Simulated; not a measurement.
Computed results, one entry a study.

```cif
data_navse3
_symmetry_space_group_name_H-M 'Pm-3m'
_symmetry_Int_Tables_number 221
_cell_length_a 4.8990
_cell_length_b 4.8990
_cell_length_c 4.8990
_cell_angle_alpha 90.000
_cell_angle_beta 90.000
_cell_angle_gamma 90.000
_cell_volume 117.58
loop_
_atom_site_label
_atom_site_type_symbol
_atom_site_symmetry_multiplicity
_atom_site_Wyckoff_symbol
_atom_site_fract_x
_atom_site_fract_y
_atom_site_fract_z
_atom_site_occupancy
Na1 Na 1 a 0.00000 0.00000 0.00000 1
V1 V 1 b 0.50000 0.50000 0.50000 1
Se1 Se 3 c 0.50000 0.50000 0.00000 1
_calc_subject 'NaVSe3 (model cell, started as cubic perovskite with V in the octahedra): phonons and vibrational spectra'
_calc_method 'DFT PBE, scalar-relativistic, plane waves, PAW'
_calc_program 'unnamed code'
_calc_settings_of_one_run 'cutoff 420 eV, 6×6×6 k-mesh, 2×2×2 q-mesh, Methfessel-Paxton occupations, smearing width 0.15 eV'
_calc_cost '3 runs, 7 min in all on 8 threads of Arm Neoverse N1, shared host (the runs of this entry)'
_calc_notes 'The structure was built from a prototype and need not be the compound’s stable phase. This run has no spin polarisation, although V can carry a moment. The program’s warnings: eigensolver not converged and vibrations at or below zero. With no gap, or one that is small against the smearing, the frequencies hang on the k mesh and the smearing, most of all near Kohn anomalies. The phonon runs are without spin polarisation, although V often carries a moment. A phonon run warned that its eigensolver left some bands unconverged in a pass. The starting cell was built on a prototype and not taken from a measurement, so the phase need not exist. These are harmonic frequencies at zero temperature: anharmonic shifts, linewidths and thermal expansion are left out.'
_calc_space_group_after_relaxation_within_0p01_a 'Pm-3m'
_calc_volume_per_atom '23.5 Å³'
_calc_electronic_character 'no gap on this mesh'
_calc_highest_optical_mode_at_the_zone_centre_no_lo_to_term '199 cm⁻¹'
_calc_lowest_optical_zone_centre_mode '-144 cm⁻¹'
_calc_lowest_mode_on_the_q_mesh_acoustic_modes_at_gamma_apart '-146 cm⁻¹'
_calc_highest_frequency_on_the_path_or_at_a_solved_wavevector '250 cm⁻¹'
_calc_imaginary_modes_on_the_2x2x2_q_mesh 'yes'
```

[Logs are printed without paths, hosts, clocks, repeated set-up lines and the standing remarks that a program may print on its own settings, such as how far it seeks lower states.]

[Hosts, paths, dates, database ids (printed as entryN), source tags and the programs' standing remarks are cut or masked in the printed files.]
